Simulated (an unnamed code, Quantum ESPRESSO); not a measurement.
# 2H-TaSSe, 1 layer: response to a perpendicular field, part 3 of 6

Aim: how 2H-TaSSe, 1 layer screens a field along its normal, and what the field does to its bands.

Quantum ESPRESSO 7.5; plane-wave DFT, PBE, GBRV ultrasoft pseudopotentials; geometry and cross-check by the unnamed code with PAW datasets.

So far. Step 3 (Ground state: no field): The run needed 12 iterations to bring the estimated error under 1e-09 Ry; the largest force on any atom, held or free, is 0.01 eV/Å. Step 4 (Potential by pp.x): The vacuum is flat to 0.1 meV/Å, so its level is well defined. Inside the slab the curve depends on the local part of the pseudopotentials; only the vacuum level has a meaning of its own.

## (5) Bands along a path: no field

A bands run reads the converged density and follows the path given under K_POINTS.

f0.bands.in reads:

```
&control
  prefix = 'f0.bands'
  outdir = './out'
  pseudo_dir = './pseudo'
  calculation = 'bands'
  tefield = .true.
  dipfield = .true.
/
&system
  ibrav = 0
  nat = 3
  ntyp = 3
  ecutwfc = 40
  ecutrho = 200
  occupations = 'smearing'
  smearing = 'fd'
  degauss = 0.004
  edir = 3
  emaxpos = 0.97
  eopreg = 0.04
  eamp = 0.0
  nbnd = 18
/
&electrons
  conv_thr = 1e-07
  mixing_beta = 0.4
  electron_maxstep = 120
  mixing_mode = 'local-TF'
/
ATOMIC_SPECIES
  Se  78.9710  se_pbe_v1.uspp.F.UPF
  Ta  180.9479  ta_pbe_v1.uspp.F.UPF
  S   32.0600  s_pbe_v1.4.uspp.F.UPF
CELL_PARAMETERS angstrom
  3.40645502564824 0.00000000000000 0.00000000000000
  -1.70322751282412 2.95007658906055 0.00000000000000
  0.00000000000000 0.00000000000000 20.62453841440000
ATOMIC_POSITIONS crystal
  Se  0.333333333333 0.666666666667 0.421639281170
  Ta  -0.000000000000 -0.000000000000 0.505313198935
  S   0.333333333333 0.666666666667 0.578415094595
K_POINTS crystal_b
4
  0.0000000000 0.0000000000 0.0000000000 14
  0.5000000000 0.0000000000 0.0000000000 14
  0.3333333333 0.3333333333 0.0000000000 14
  0.0000000000 0.0000000000 0.0000000000 1
```

On the command line:

```bash
$ cp -r out/f0.save out/f0.bands.save
$ cp out/f0.xml out/f0.bands.xml
$ OMP_NUM_THREADS=1 mpirun -n 4 pw.x -nk 4 -in f0.bands.in > f0.bands.out
```

Log:

```text
[banner, memory and clock lines left out]
Program PWSCF v.7.5 starts

          URL

     Presently no symmetry can be used with electric field

     Atomic positions and unit cell read from directory:
     ./out/f0.bands.save/

     G-vector sticks info

     bravais-lattice index     =            0
     lattice parameter (alat)  =       6.4373  a.u.
     unit-cell volume          =    1398.6749 (a.u.)^3
     number of atoms/cell      =            3
     number of atomic types    =            3
     number of electrons       =        25.00
     number of Kohn-Sham states=           18
     kinetic-energy cutoff     =      40.0000  Ry
     charge density cutoff     =     200.0000  Ry
     Exchange-correlation=  SLA  PW   PBX  PBC
                           (   1   4   3   4   0   0   0)

     celldm(1)=   6.437267  celldm(2)=   0.000000  celldm(3)=   0.000000
     celldm(4)=   0.000000  celldm(5)=   0.000000  celldm(6)=   0.000000

     crystal axes: (cart. coord. in units of alat)
               a(1) = (   1.000000   0.000000   0.000000 )
               a(2) = (  -0.500000   0.866025   0.000000 )
               a(3) = (   0.000000   0.000000   6.054546 )

     reciprocal axes: (cart. coord. in units 2 pi/alat)
               b(1) = (  1.000000  0.577350 -0.000000 )
               b(2) = (  0.000000  1.154701  0.000000 )
               b(3) = (  0.000000 -0.000000  0.165165 )

     PseudoPot. # 1 for Se read from file:
     ./pseudo/se_pbe_v1.uspp.F.UPF
     Pseudo is Ultrasoft + core correction, Zval =  6.0
     Generated by new atomic code, or converted to UPF format
     Using radial grid of  877 points,  6 beta functions with:
                l(1) =   0
                l(2) =   0
                l(3) =   1
                l(4) =   1
                l(5) =   2
                l(6) =   2
     Q(r) pseudized with  8 coefficients,  rinner =    1.300   1.300   1.300
                                                       1.300   1.300

     PseudoPot. # 2 for Ta read from file:
     ./pseudo/ta_pbe_v1.uspp.F.UPF
     Pseudo is Ultrasoft + core correction, Zval = 13.0
     Generated by new atomic code, or converted to UPF format
     Using radial grid of  921 points,  7 beta functions with:
                l(1) =   0
                l(2) =   0
                l(3) =   1
                l(4) =   1
                l(5) =   2
                l(6) =   2
                l(7) =   3
     Q(r) pseudized with  6 coefficients,  rinner =    1.300   1.300   1.300
                                                       1.300   1.300   1.300
                                                       1.300

     PseudoPot. # 3 for S  read from file:
     ./pseudo/s_pbe_v1.4.uspp.F.UPF
     Pseudo is Ultrasoft + core correction, Zval =  6.0
     Generated by new atomic code, or converted to UPF format
     Using radial grid of  907 points,  6 beta functions with:
                l(1) =   0
                l(2) =   0
                l(3) =   1
                l(4) =   1
                l(5) =   2
                l(6) =   2
     Q(r) pseudized with  8 coefficients,  rinner =    1.300   1.300   1.300
                                                       1.300   1.300

     atomic species   valence    mass     pseudopotential
     Se                6.00    78.97100     Se( 1.00)
     Ta               13.00   180.94790     Ta( 1.00)
     S                 6.00    32.06000     S ( 1.00)

     No symmetry found

   Cartesian axes

     site n.     atom                  positions (alat units)
         1        Se     tau(   1) = (  -0.0000000   0.5773503   2.5528344  )
         2        Ta     tau(   2) = (   0.0000000   0.0000000   3.0594420  )
         3        S      tau(   3) = (  -0.0000000   0.5773503   3.5020408  )

     number of k points=    43  Fermi-Dirac smearing, width (Ry)=  0.0040
                       cart. coord. in units 2pi/alat
        k(    1) = (   0.0000000   0.0000000   0.0000000), wk =   0.0465116
        k(    2) = (   0.0357143   0.0206197   0.0000000), wk =   0.0465116
        k(    3) = (   0.0714286   0.0412393   0.0000000), wk =   0.0465116
        k(    4) = (   0.1071429   0.0618590   0.0000000), wk =   0.0465116
        k(    5) = (   0.1428571   0.0824786   0.0000000), wk =   0.0465116
        k(    6) = (   0.1785714   0.1030983   0.0000000), wk =   0.0465116
        k(    7) = (   0.2142857   0.1237179   0.0000000), wk =   0.0465116
        k(    8) = (   0.2500000   0.1443376   0.0000000), wk =   0.0465116
        k(    9) = (   0.2857143   0.1649572   0.0000000), wk =   0.0465116
        k(   10) = (   0.3214286   0.1855769   0.0000000), wk =   0.0465116
        k(   11) = (   0.3571429   0.2061965   0.0000000), wk =   0.0465116
        k(   12) = (   0.3928571   0.2268162   0.0000000), wk =   0.0465116
        k(   13) = (   0.4285714   0.2474358   0.0000000), wk =   0.0465116
        k(   14) = (   0.4642857   0.2680555   0.0000000), wk =   0.0465116
        k(   15) = (   0.5000000   0.2886751   0.0000000), wk =   0.0465116
        k(   16) = (   0.4880952   0.3092948   0.0000000), wk =   0.0465116
        k(   17) = (   0.4761905   0.3299144   0.0000000), wk =   0.0465116
        k(   18) = (   0.4642857   0.3505341   0.0000000), wk =   0.0465116
        k(   19) = (   0.4523810   0.3711537   0.0000000), wk =   0.0465116
        k(   20) = (   0.4404762   0.3917734   0.0000000), wk =   0.0465116
        k(   21) = (   0.4285714   0.4123930   0.0000000), wk =   0.0465116
        k(   22) = (   0.4166667   0.4330127   0.0000000), wk =   0.0465116
        k(   23) = (   0.4047619   0.4536324   0.0000000), wk =   0.0465116
        k(   24) = (   0.3928571   0.4742520   0.0000000), wk =   0.0465116
        k(   25) = (   0.3809524   0.4948717   0.0000000), wk =   0.0465116
        k(   26) = (   0.3690476   0.5154913   0.0000000), wk =   0.0465116
        k(   27) = (   0.3571429   0.5361110   0.0000000), wk =   0.0465116
        k(   28) = (   0.3452381   0.5567306   0.0000000), wk =   0.0465116
        k(   29) = (   0.3333333   0.5773503   0.0000000), wk =   0.0465116
        k(   30) = (   0.3095238   0.5361110   0.0000000), wk =   0.0465116
        k(   31) = (   0.2857143   0.4948717   0.0000000), wk =   0.0465116
        k(   32) = (   0.2619048   0.4536324   0.0000000), wk =   0.0465116
        k(   33) = (   0.2380952   0.4123930   0.0000000), wk =   0.0465116
        k(   34) = (   0.2142857   0.3711537   0.0000000), wk =   0.0465116
        k(   35) = (   0.1904762   0.3299144   0.0000000), wk =   0.0465116
        k(   36) = (   0.1666667   0.2886751   0.0000000), wk =   0.0465116
        k(   37) = (   0.1428571   0.2474358   0.0000000), wk =   0.0465116
[...]
3.4602   5.0127

          k = 0.3214 0.1856 0.0000 (  5993 PWs)   bands (ev):

   -69.2233 -35.7770 -35.6582 -35.6476 -14.0282 -13.3541  -6.0070  -5.1226
    -4.6835  -3.6503  -2.5121  -2.2794  -1.4052   1.8925   1.9256   2.7979
     3.6137   5.1564

          k = 0.3571 0.2062 0.0000 (  5965 PWs)   bands (ev):

   -69.2223 -35.7987 -35.6539 -35.6527 -13.8607 -13.2924  -6.2339  -5.0207
    -4.9177  -3.7385  -2.5583  -2.2178  -1.4755   1.9896   2.0308   2.9419
     3.7354   4.9959

          k = 0.3929 0.2268 0.0000 (  5974 PWs)   bands (ev):

   -69.2216 -35.8170 -35.6570 -35.6503 -13.7150 -13.2379  -6.4387  -5.1554
    -4.8944  -3.8141  -2.5898  -2.1651  -1.4821   2.0698   2.1768   3.0438
     3.8258   4.6394

          k = 0.4286 0.2474 0.0000 (  5946 PWs)   bands (ev):

   -69.2210 -35.8305 -35.6602 -35.6475 -13.6019 -13.1943  -6.5991  -5.3059
    -4.8363  -3.8713  -2.6094  -2.1260  -1.4459   2.1491   2.3234   3.0892
     3.8871   4.2899

          k = 0.4643 0.2681 0.0000 (  5950 PWs)   bands (ev):

   -69.2206 -35.8390 -35.6622 -35.6458 -13.5305 -13.1656  -6.7013  -5.3994
    -4.8057  -3.9068  -2.6198  -2.1024  -1.4016   2.2074   2.4534   3.0757
     3.9222   4.0474

          k = 0.5000 0.2887 0.0000 (  5930 PWs)   bands (ev):

   -69.2205 -35.8417 -35.6628 -35.6452 -13.5061 -13.1555  -6.7364  -5.4310
    -4.7965  -3.9188  -2.6230  -2.0946  -1.3822   2.2291   2.5140   3.0518
     3.9336   3.9633

          k = 0.4881 0.3093 0.0000 (  5924 PWs)   bands (ev):

   -69.2205 -35.8413 -35.6636 -35.6452 -13.5038 -13.1542  -6.7287  -5.4349
    -4.7947  -3.9221  -2.6226  -2.1483  -1.3517   2.2215   2.5203   3.0644
     3.8876   4.0049

          k = 0.4762 0.3299 0.0000 (  5940 PWs)   bands (ev):

   -69.2204 -35.8401 -35.6662 -35.6450 -13.4970 -13.1503  -6.7055  -5.4466
    -4.7892  -3.9312  -2.6221  -2.2874  -1.2802   2.1975   2.5391   3.1027
     3.8096   4.0726

          k = 0.4643 0.3505 0.0000 (  5950 PWs)   bands (ev):

   -69.2204 -35.8382 -35.6702 -35.6448 -13.4860 -13.1439  -6.6672  -5.4662
    -4.7805  -3.9445  -2.6228  -2.4776  -1.1965   2.1554   2.5700   3.1671
     3.7100   4.1629

          k = 0.4524 0.3712 0.0000 (  5948 PWs)   bands (ev):

   -69.2203 -35.8355 -35.6757 -35.6444 -13.4711 -13.1353  -6.6143  -5.4935
    -4.7689  -3.9593  -2.7022  -2.6215  -1.1139   2.0938   2.6125   3.2562
     3.5981   4.2731

          k = 0.4405 0.3918 0.0000 (  5952 PWs)   bands (ev):

   -69.2202 -35.8320 -35.6825 -35.6439 -13.4529 -13.1247  -6.5474  -5.5280
    -4.7551  -3.9737  -2.9385  -2.6292  -1.0359   2.0127   2.6655   3.3608
     3.4901   4.3973

          k = 0.4286 0.4124 0.0000 (  5948 PWs)   bands (ev):

   -69.2200 -35.8279 -35.6903 -35.6432 -13.4322 -13.1126  -6.4675  -5.5685
    -4.7400  -3.9868  -3.1828  -2.6402  -0.9615   1.9139   2.7270   3.3528
     3.5183   4.5288

          k = 0.4167 0.4330 0.0000 (  5958 PWs)   bands (ev):

   -69.2199 -35.8231 -35.6992 -35.6426 -13.4097 -13.0994  -6.3758  -5.6134
    -4.7249  -4.0013  -3.4225  -2.6565  -0.8884   1.8004   2.7940   3.2582
     3.6576   4.6620

          k = 0.4048 0.4536 0.0000 (  5958 PWs)   bands (ev):

   -69.2198 -35.8177 -35.7087 -35.6420 -13.3866 -13.0856  -6.2742  -5.6605
    -4.7115  -4.0290  -3.6380  -2.6781  -0.8145   1.6763   2.8607   3.1778
     3.8081   4.7927

          k = 0.3929 0.4743 0.0000 (  5968 PWs)   bands (ev):

   -69.2196 -35.8118 -35.7188 -35.6414 -13.3637 -13.0718  -6.1651  -5.7068
    -4.7029  -4.1053  -3.7864  -2.7039  -0.7385   1.5464   2.9133   3.1287
     3.9577   4.9189

          k = 0.3810 0.4949 0.0000 (  5958 PWs)   bands (ev):

   -69.2195 -35.8055 -35.7288 -35.6407 -13.3424 -13.0588  -6.0527  -5.7491
    -4.7049  -4.2457  -3.8421  -2.7322  -0.6611   1.4170   2.9287   3.1324
     4.0971   5.0404

          k = 0.3690 0.5155 0.0000 (  5950 PWs)   bands (ev):

   -69.2194 -35.7990 -35.7384 -35.6402 -13.3238 -13.0473  -5.9453  -5.7818
    -4.7306  -4.3863  -3.8510  -2.7603  -0.5857   1.2960   2.9139   3.1773
     4.2165   5.1589

          k = 0.3571 0.5361 0.0000 (  5954 PWs)   bands (ev):

   -69.2193 -35.7927 -35.7472 -35.6398 -13.3091 -13.0381  -5.8702  -5.7848
    -4.7924  -4.4735  -3.8460  -2.7847  -0.5189   1.1941   2.8959   3.2295
     4.3068   5.2751

          k = 0.3452 0.5567 0.0000 (  5978 PWs)   bands (ev):

   -69.2193 -35.7877 -35.7542 -35.6397 -13.2995 -13.0320  -5.8610  -5.7385
    -4.8640  -4.5075  -3.8393  -2.8018  -0.4710   1.1239   2.8850   3.2692
     4.3615   5.3810

          k = 0.3333 0.5774 0.0000 (  5970 PWs)   bands (ev):

   -69.2193 -35.7855 -35.7568 -35.6396 -13.2960 -13.0298  -5.8640  -5.7145
    -4.8947  -4.5151  -3.8363  -2.8081  -0.4530   1.0985   2.8820   3.2846
     4.3793   5.4327

          k = 0.3095 0.5361 0.0000 (  5972 PWs)   bands (ev):

   -69.2193 -35.7914 -35.7483 -35.6400 -13.3120 -13.0395  -5.8597  -5.7725
    -4.7970  -4.4866  -3.8499  -2.7803  -0.5256   1.1994   2.8827   3.2160
     4.3209   5.3525

          k = 0.2857 0.4949 0.0000 (  5958 PWs)   bands (ev):

   -69.2196 -35.7985 -35.7325 -35.6413 -13.3650 -13.0695  -5.9515  -5.7140
    -4.7032  -4.3326  -3.8799  -2.7006  -0.6971   1.4393   2.8189   3.0653
     4.1981   5.3669

          k = 0.2619 0.4536 0.0000 (  5944 PWs)   bands (ev):

   -69.2201 -35.8003 -35.7155 -35.6437 -13.4606 -13.1177  -6.0198  -5.5517
    -4.7342  -4.0934  -3.8616  -2.5876  -0.8850   1.6780   2.6109   2.9597
     4.0877   5.4858

          k = 0.2381 0.4124 0.0000 (  5949 PWs)   bands (ev):

   -69.2209 -35.7959 -35.6985 -35.6470 -13.5993 -13.1798  -6.0053  -5.3188
    -4.8362  -4.0197  -3.6267  -2.4630  -1.0363   1.7579   2.4276   2.8409
     4.0202   5.6615

          k = 0.2143 0.3712 0.0000 (  5963 PWs)   bands (ev):

   -69.2218 -35.7847 -35.6823 -35.6514 -13.7744 -13.2517  -5.9051  -5.0251
    -4.9898  -3.9974  -3.3208  -2.3431  -1.1280   1.6481   2.3297   2.6979
     3.9608   5.8117

          k = 0.1905 0.3299 0.0000 (  5967 PWs)   bands (ev):

   -69.2229 -35.7672 -35.6672 -35.6566 -13.9745 -13.3295  -5.7326  -5.1832
    -4.6783  -3.9443  -3.0526  -2.2347  -1.1518   1.5125   2.2104   2.5548
     3.8542   5.5533

          k = 0.1667 0.2887 0.0000 (  5987 PWs)   bands (ev):

   -69.2242 -35.7448 -35.6624 -35.6535 -14.1860 -13.4096  -5.5670  -5.3307
    -4.3014  -3.8490  -2.8651  -2.1370  -1.1001   1.4456   2.0729   2.4090
     3.6728   5.1753

          k = 0.1429 0.2474 0.0000 (  6011 PWs)   bands (ev):

   -69.2254 -35.7191 -35.6684 -35.6416 -14.3962 -13.4882  -5.7106  -5.1291
    -3.9207  -3.7155  -2.7633  -2.0572  -0.9662   1.4566   1.9692   2.2674
     3.4232   4.8202

          k = 0.1190 0.2062 0.0000 (  6019 PWs)   bands (ev):

   -69.2267 -35.6919 -35.6742 -35.6314 -14.5934 -13.5618  -5.9351  -4.8066
    -3.5831  -3.5614  -2.6846  -2.0110  -0.7671   1.5180   1.9376   2.1503
     3.1307   4.4994

          k = 0.0952 0.1650 0.0000 (  6029 PWs)   bands (ev):

   -69.2279 -35.6800 -35.6652 -35.6230 -14.7679 -13.6268  -6.1460  -4.4625
    -3.4740  -3.2882  -2.5394  -1.9991  -0.5495   1.6102   1.9844   2.0768
     2.8272   4.2059

          k = 0.0714 0.1237 0.0000 (  6025 PWs)   bands (ev):

   -69.2289 -35.6845 -35.6420 -35.6164 -14.9118 -13.6806  -6.3243  -4.1270
    -3.4618  -3.0465  -2.3300  -2.0066  -0.3629   1.7443   2.0589   2.0732
     2.5460   3.9078

          k = 0.0476 0.0825 0.0000 (  6019 PWs)   bands (ev):

   -69.2296 -35.6880 -35.6236 -35.6118 -15.0189 -13.7207  -6.4590  -3.8316
    -3.4929  -2.8538  -2.1390  -2.0123  -0.2345   1.9173   2.0954   2.1590
     2.3194   3.5741

          k = 0.0238 0.0412 0.0000 (  6027 PWs)   bands (ev):

   -69.2301 -35.6902 -35.6120 -35.6090 -15.0850 -13.7454  -6.5426  -3.6179
    -3.5246  -2.7419  -2.0212  -1.9992  -0.1654   2.0653   2.1541   2.1877
     2.2233   3.2784

          k = 0.0000 0.0000 0.0000 (  6031 PWs)   bands (ev):

   -69.2303 -35.6910 -35.6081 -35.6081 -15.1073 -13.7538  -6.5709  -3.5371
    -3.5371  -2.7108  -1.9853  -1.9853  -0.1443   2.1132   2.1132   2.2405
     2.2405   3.1537

     XML data file, pseudopotentials, collected wavefunctions

[key lines of the parts left out:]
Dipole field         -0.0002 Ry au,
```

Band numbers count within the set of bands kept for display. The electronic bands at the labelled points (eV, zero at the Fermi level; # counts the bands kept):

```tsv
point	#3	#4	#5	#6	#7	#8	#9	#10
Γ	-2.48	-1.65	-0.92	-0.92	0.92	3.17	3.17	3.30
halfway	-3.03	-2.42	-1.32	-1.32	-0.02	2.74	2.95	3.52
M	-3.74	-2.86	-1.56	-1.03	-0.32	3.29	3.57	4.11
halfway	-3.66	-2.94	-2.36	-1.60	0.17	2.86	3.85	4.32
K	-3.83	-3.45	-2.78	-1.75	0.61	2.16	3.94	4.34
halfway	-3.24	-2.79	-1.80	-1.08	-0.04	2.51	3.13	3.47
Γ	-2.48	-1.65	-0.92	-0.92	0.92	3.17	3.17	3.30
```

## (6) Self-consistent run: field 0.1 V/Å

eamp is the field in Hartree atomic units (1 a.u. = 51.42 V/Å). With dipfield on, it is the field in the vacuum beside an isolated sheet. The run starts from the density of the one before.

f1.in reads:

```
&control
  prefix = 'f1'
  outdir = './out'
  pseudo_dir = './pseudo'
  calculation = 'scf'
  tprnfor = .true.
  tefield = .true.
  dipfield = .true.
/
&system
  ibrav = 0
  nat = 3
  ntyp = 3
  ecutwfc = 40
  ecutrho = 200
  occupations = 'smearing'
  smearing = 'fd'
  degauss = 0.004
  edir = 3
  emaxpos = 0.97
  eopreg = 0.04
  eamp = 0.00194469
/
&electrons
  conv_thr = 1e-09
  mixing_beta = 0.4
  electron_maxstep = 120
  mixing_mode = 'plain'
  startingpot = 'file'
/
ATOMIC_SPECIES
  Se  78.9710  se_pbe_v1.uspp.F.UPF
  Ta  180.9479  ta_pbe_v1.uspp.F.UPF
  S   32.0600  s_pbe_v1.4.uspp.F.UPF
CELL_PARAMETERS angstrom
  3.40645502564824 0.00000000000000 0.00000000000000
  -1.70322751282412 2.95007658906055 0.00000000000000
  0.00000000000000 0.00000000000000 20.62453841440000
ATOMIC_POSITIONS crystal
  Se  0.333333333333 0.666666666667 0.421639281170
  Ta  -0.000000000000 -0.000000000000 0.505313198935
  S   0.333333333333 0.666666666667 0.578415094595
K_POINTS automatic
  12 12 1 0 0 0
```

On the command line:

```bash
$ cp -r out/f0.save out/f1.save
$ OMP_NUM_THREADS=1 mpirun -n 4 pw.x -nk 4 -in f1.in > f1.out
```

Log:

```text
[banner, memory and clock lines left out]
Program PWSCF v.7.5 starts
[...]
number of electrons       =        25.00
     number of Kohn-Sham states=           17
     kinetic-energy cutoff     =      40.0000  Ry
     charge density cutoff     =     200.0000  Ry
[...]
number of k points=    74  Fermi-Dirac smearing, width (Ry)=  0.0040
[...]
Dense  grid:    66913 G-vectors     FFT dimensions: (  30,  30, 180)
[...]
The initial density is read from file :
[...]
negative rho (up, down):  9.656E-02 0.000E+00
[...]
Starting wfcs are   21 randomized atomic wfcs
[...]
negative rho (up, down):  9.656E-02 0.000E+00
[...]
estimated scf accuracy    <       0.01009756 Ry
[...]
negative rho (up, down):  9.656E-02 0.000E+00
[...]
estimated scf accuracy    <       0.12485390 Ry
[...]
negative rho (up, down):  9.656E-02 0.000E+00
[...]
estimated scf accuracy    <       0.00010321 Ry
[...]
negative rho (up, down):  9.656E-02 0.000E+00
[...]
estimated scf accuracy    <       0.00001064 Ry
[...]
negative rho (up, down):  9.656E-02 0.000E+00
[...]
estimated scf accuracy    <       0.00000043 Ry
[...]
negative rho (up, down):  9.656E-02 0.000E+00
[...]
estimated scf accuracy    <       0.00000006 Ry
[...]
negative rho (up, down):  9.656E-02 0.000E+00
[...]
estimated scf accuracy    <          2.4E-09 Ry
[...]
negative rho (up, down):  9.656E-02 0.000E+00
[...]
Computed dipole along edir(3) :
        Dipole                0.0294 Ry au,          0.0747 Debye
        Dipole field          0.0003 Ry au,
        E field amplitude [Ha a.u.]:  1.9447E-03
        Potential amp.        0.1258 Ry
        Total length         37.4157 bohr
[...]
the Fermi energy is    -1.0492 ev
!    total energy              =    -209.78690220 Ry
     estimated scf accuracy    <          5.4E-10 Ry
     smearing contrib. (-TS)   =      -0.00180670 Ry
     internal energy E=F+TS    =    -209.78509550 Ry
[...]
one-electron contribution =    -918.28030516 Ry
     hartree contribution      =     458.85222788 Ry
     xc contribution           =     -80.40145375 Ry
     ewald contribution        =     330.04454209 Ry
     electric field correction =      -0.00010657 Ry
     convergence has been achieved in   8 iterations
     negative rho (up, down):  9.656E-02 0.000E+00
[...]
Total force =     0.001090     Total SCF correction =     0.000097
[...]
```

This step gave:

* free energy: -2854.2962 eV
* Fermi energy: -1.049 eV
* dipole along the normal: 0.01555 e·Å

The dipole goes from -0.0140 to 0.0156 e Å, 0.2952 e Å per V/Å.

## (7) Potential by pp.x

f1.pot.in reads:

```
&inputpp
  prefix = 'f1'
  outdir = './out'
  filplot = 'f1.pot.dat'
  plot_num = 11
/
```

On the command line:

```bash
$ OMP_NUM_THREADS=1 mpirun -n 4 pp.x -in f1.pot.in > f1.pot.out
```

Read from the output:

| Quantity | Value |
| --- | --- |
| slope of the potential above | 0.1000 eV/Å |
| upper vacuum line continued to the top atoms, over the Fermi level | 5.623 eV |
| slope of the potential below | 0.09997 eV/Å |
| lower vacuum line continued to the bottom atoms, over the Fermi level | 5.580 eV |

The slope in the vacuum is 0.100 eV/Å for an applied 0.10 V/Å, as it should be.

(Continued in part 4 of 6.)

[Logs are printed without paths, hosts, clocks, repeated set-up lines and the standing remarks that a program may print on its own settings, such as how far it seeks lower states.]

[Hosts, paths, dates, database ids (printed as entryN), source tags and the programs' standing remarks are cut or masked in the printed files.]

[Maps of the electrostatic potential energy from the unnamed code leave out the sawtooth potential of an applied field or a dipole correction, so their vacuum need not be flat; planar profiles and work functions include it.]
